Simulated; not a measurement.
## What other settings do to the phonons of SrHfO3 (model cell, started as cubic perovskite with Hf in the octahedra)

Wanted: the effect of changed and faulty phonon settings on SrHfO3 (model cell, started as cubic perovskite with Hf in the octahedra).

Main program and level: unnamed code; DFT PBEsol, scalar-relativistic, plane waves, PAW; PAW set soft_1.

Most raw output is cut from this account.

The structure was built from a prototype and need not be the compound's stable phase.

## Step 1: Starting point

Symmetry: Pm-3m, No. 221, cubic system. Conventional cell: a = 4.106 Å, b = 4.106 Å, c = 4.106 Å, α = 90.00°, β = 90.00°, γ = 90.00°. Nearest to Sr lie 12 O at 2.90 Å. Hf has 6 O at 2.05 Å nearest. O has 2 Hf at 2.05 Å and 4 Sr at 2.90 Å nearest. Farther neighbours and most contacts between anions are not listed.

## Step 2: Modes at Γ

The cell comes from relaxations at this level that are not shown. The zone centre comes first: it holds the modes that light can see, as far as symmetry allows. The response to a homogeneous field gives the Born charges and the dielectric tensor.

File input.yaml:

```yaml
crystal:
  lattice:
    - [4.1062890954, 0.0, 0.0]
    - [0.0, 4.1062890954, 0.0]
    - [0.0, 0.0, 4.1062890954]
  atoms:
    - { symbol: Sr, position: [0.0, 0.0, 0.0] }
    - { symbol: Hf, position: [0.5, 0.5, 0.5] }
    - { symbol: O, position: [0.5, 0.5, 0.0] }
    - { symbol: O, position: [0.5, 0.0, 0.5] }
    - { symbol: O, position: [0.0, 0.5, 0.5] }
kpoints:
  mp_grid: { grid: [8, 8, 8] }
hamiltonian:
  xc: pbesol
  pseudopotentials: { kind: paw, paw: { folder: soft_1 }, xc_functional: pbe }
scf:
  occupations: { method: fixed }
output:
  eigenvalues: true
phonons:
  method: dfpt
  dielectric: true
  rigid_motions: translations
```

On the command line:

```console
$ dft run input.yaml --threads 4 --pin off --max-ram 16384MiB --backend cpu --events-out ev --progress --plain --runs-dir out
```

Elapsed: 90 s, on 4 threads of Arm Neoverse V1, shared host; peak memory 1.7 GiB; 5.7 min of CPU time.

Numbers from this step:

```
gap on the k-mesh                                       : 3.724 eV
volume per atom                                         : 13.85 Å³
sum-rule residual before enforcement                    : 8.45e-5 eV/Å²
miss of the charge sum rule                             : 5.04e-5 e
point group                                             : m-3m
highest optical mode at the zone centre (no LO-TO term) : 587.7 cm⁻¹
lowest optical zone-centre mode                         : -58.75 cm⁻¹
mean high-frequency dielectric constant                 : 4.472
largest Born charge (third of the trace)                : 5.767 e
top of the zone-centre spectrum with the field          : 751.5 cm⁻¹
```

Without the LO-TO term. Patterns of degenerate modes are one choice out of their space. Modes at Γ, with each element's share of the kinetic energy (negative means imaginary):

| mode | frequency (cm⁻¹) | symmetry | Sr % | Hf % | O % |
| --- | --- | --- | --- | --- | --- |
| 1 | -58.8 | T1u | 54 | 4 | 43 |
| 2 | -58.8 | T1u | 54 | 4 | 43 |
| 3 | -58.8 | T1u | 54 | 4 | 43 |
| 4 | 0.0 | acoustic | 28 | 57 | 15 |
| 5 | 0.0 | acoustic | 28 | 57 | 15 |
| 6 | 0.0 | acoustic | 28 | 57 | 15 |
| 7 | 120.2 | T2u | 0 | 0 | 100 |
| 8 | 120.2 | T2u | 0 | 0 | 100 |
| 9 | 120.2 | T2u | 0 | 0 | 100 |
| 10 | 179.5 | T1u | 18 | 38 | 44 |
| 11 | 179.5 | T1u | 18 | 38 | 44 |
| 12 | 179.5 | T1u | 18 | 38 | 44 |
| 13 | 587.7 | T1u | 0 | 2 | 98 |
| 14 | 587.7 | T1u | 0 | 2 | 98 |
| 15 | 587.7 | T1u | 0 | 2 | 98 |

Displacements in mode 2 (-58.8 cm⁻¹), the largest set to 1:
```
Sr1  0.00 -0.33  0.71
Hf2  0.00  0.06 -0.13
O3   0.00  0.47 -0.45
O4   0.00  0.21 -1.00
O5   0.00  0.47 -1.00
```

Displacements in mode 11 (179.5 cm⁻¹), the largest set to 1:
```
Sr1  0.03 -0.40  0.01
Hf2 -0.03  0.40 -0.01
O3   0.08 -1.00  0.01
O4   0.08 -0.28  0.03
O5   0.02 -1.00  0.03
```

Before it was imposed, the acoustic sum rule was missed by 8.5e-5 eV/Å² and the charge sum rule by 5.0e-5 e. Small misses are needed for a sound result but don't prove that mesh and cutoff are converged. The lowest optical mode is imaginary, 58.8i cm⁻¹, so the energy falls along it.

## Step 3: The dispersion

Stability and thermal properties need the whole zone. Linear response on a 4×4×4 q mesh gives force constants as far as a supercell of that size would, and the tensors from the zone-centre run are typed in so that the long-range dipole term is interpolated apart.

input.yaml, the sections that differ from step 2:

```yaml
phonons:
  method: dfpt
  qmesh: [4, 4, 4]
  temperatures: { t_max: 1000, t_step: 50 }
  qpath:
    path:
      - [[0.0, 0.0, 0.0], [0.0, 0.5, 0.0], [0.5, 0.5, 0.0], [0.0, 0.0, 0.0], [0.5, 0.5, 0.5], [0.0, 0.5, 0.0]]
      - [[0.5, 0.5, 0.5], [0.5, 0.5, 0.0]]
    npoints: 10
  non_analytic_term:
    high_frequency_dielectric_tensor: [[4.4716, 0.0, 0.0], [0.0, 4.4716, 0.0], [0.0, 0.0, 4.4716]]
    born_effective_charges:
      - { species: Sr, tensor: [[2.5895, 0.0, 0.0], [0.0, 2.5895, 0.0], [0.0, 0.0, 2.5895]] }
      - { species: Hf, tensor: [[5.7673, 0.0, 0.0], [0.0, 5.7673, 0.0], [0.0, 0.0, 5.7673]] }
      - { species: O, tensor: [[-1.8567, 0.0, 0.0], [0.0, -1.8567, 0.0], [0.0, 0.0, -4.6434]] }
      - { species: O, tensor: [[-1.8567, 0.0, 0.0], [0.0, -4.6434, 0.0], [0.0, 0.0, -1.8567]] }
      - { species: O, tensor: [[-4.6434, 0.0, 0.0], [0.0, -1.8567, 0.0], [0.0, 0.0, -1.8567]] }
    source: "zone-centre run at this cell"
# crystal, kpoints, hamiltonian, scf, output: as in step 2
```

Run time: 18 min. Hardware: 4 threads; peak memory 2.9 GiB; 71 min of CPU time.

This step gave:

```yaml
sum_rule_residual_before_enforcement: 8.73e-5 eV/Å²
lowest_frequency_on_the_path: -175.8 cm⁻¹
highest_frequency_on_the_path_or_at_a_solved_wavevector: 866.0 cm⁻¹
lowest_mode_on_the_q_mesh_acoustic_modes_at_gamma_apart: -175.8 cm⁻¹
```

Frequencies (cm⁻¹) solved at each irreducible wavevector; negative means imaginary. Frequencies by wavevector, by row:

| q in reciprocal lattice units | star | mode 1 | mode 2 | mode 3 | mode 4 | mode 13 | mode 14 | mode 15 |
| --- | --- | --- | --- | --- | --- | --- | --- | --- |
| 0 0 0 | 1 | -58.8 | -58.8 | -58.8 | 0 | 587.7 | 587.7 | 587.7 |
| 0 0 0.25 | 6 | -14.2 | -14.2 | 51.6 | 51.6 | 583.8 | 583.8 | 777.6 |
| 0 0 -0.5 | 3 | 46.2 | 46.2 | 64.8 | 64.8 | 579.6 | 579.6 | 798.2 |
| 0 0.25 0.25 | 12 | -61 | 38.9 | 39.1 | 84.8 | 580 | 624.3 | 798.7 |
| 0 0.25 -0.5 | 12 | -85.8 | 43 | 55.9 | 61.7 | 575.9 | 631 | 818.4 |
| 0 -0.5 -0.5 | 3 | -163.6 | -19.4 | -19.4 | 64 | 571.8 | 649.8 | 838.4 |
| 0.25 0.25 0.25 | 8 | -70.5 | -39.1 | -39.1 | 66.4 | 620.2 | 620.2 | 817.4 |
| 0.25 0.25 -0.5 | 12 | -108.3 | -67.7 | -17.5 | 58 | 616 | 632.6 | 835.2 |
| 0.25 -0.5 -0.5 | 6 | -169.7 | -93.2 | -93.2 | 67.4 | 618.5 | 645.1 | 852 |
| -0.5 -0.5 -0.5 | 1 | -175.8 | -175.8 | -175.8 | 68.3 | 640.4 | 640.4 | 866 |

Symmetry leaves 10 wavevectors to solve. The lowest mode among them, the acoustic zeros apart, lies at q = (-0.5, -0.5, -0.5) and is imaginary, 175.8i cm⁻¹, so the energy falls along it.

## Step 4: Test: a supercell key

The change under test: a supercell key. Against the base run the input also has no typed dielectric and Born tensors, no q mesh and a cap on SCF iterations.

This step: DFT PBEsol, scalar-relativistic, plane waves, PAW.

input.yaml, the sections that differ from step 3:

```yaml
scf:
  occupations: { method: fixed }
  max_iter: 50
phonons:
  method: dfpt
  supercell: [2, 2, 2]
# crystal, kpoints, hamiltonian, output: as in step 3
```

It took 0.02 s on 4 threads; peak memory 0.031 GiB.

The input was rejected at the start.

The program's message: “Error: invalid value for `phonons.supercell`: set with method: dfpt — a finite-displacement knob: the key is read under method: fd alone, which displaces atoms in that supercell; dfpt displaces nothin …”

The fault put into the input: a supercell asked of linear response.

## Step 5: Summary of results

* highest optical mode at the zone centre (no LO-TO term), base: 588 cm⁻¹
* lowest optical zone-centre mode, base: -58.8 cm⁻¹

**Reading.** With a supercell key the run was refused at the start: a supercell asked of linear response. The base run itself has imaginary modes: it ran to its end, but the structure is not a minimum. Spin-orbit coupling is left out, which can matter for the heavy elements here. The PAW files were made for PBE and serve the other functionals too. The starting cell was built on a prototype and not taken from a measurement, so the phase need not exist. These are harmonic frequencies at zero temperature: anharmonic shifts, linewidths and thermal expansion are left out.

[Logs are printed without paths, hosts, clocks, repeated set-up lines and the standing remarks that a program may print on its own settings, such as how far it seeks lower states.]

[Hosts, paths, dates, database ids (printed as entryN), source tags and the programs' standing remarks are cut or masked in the printed files.]
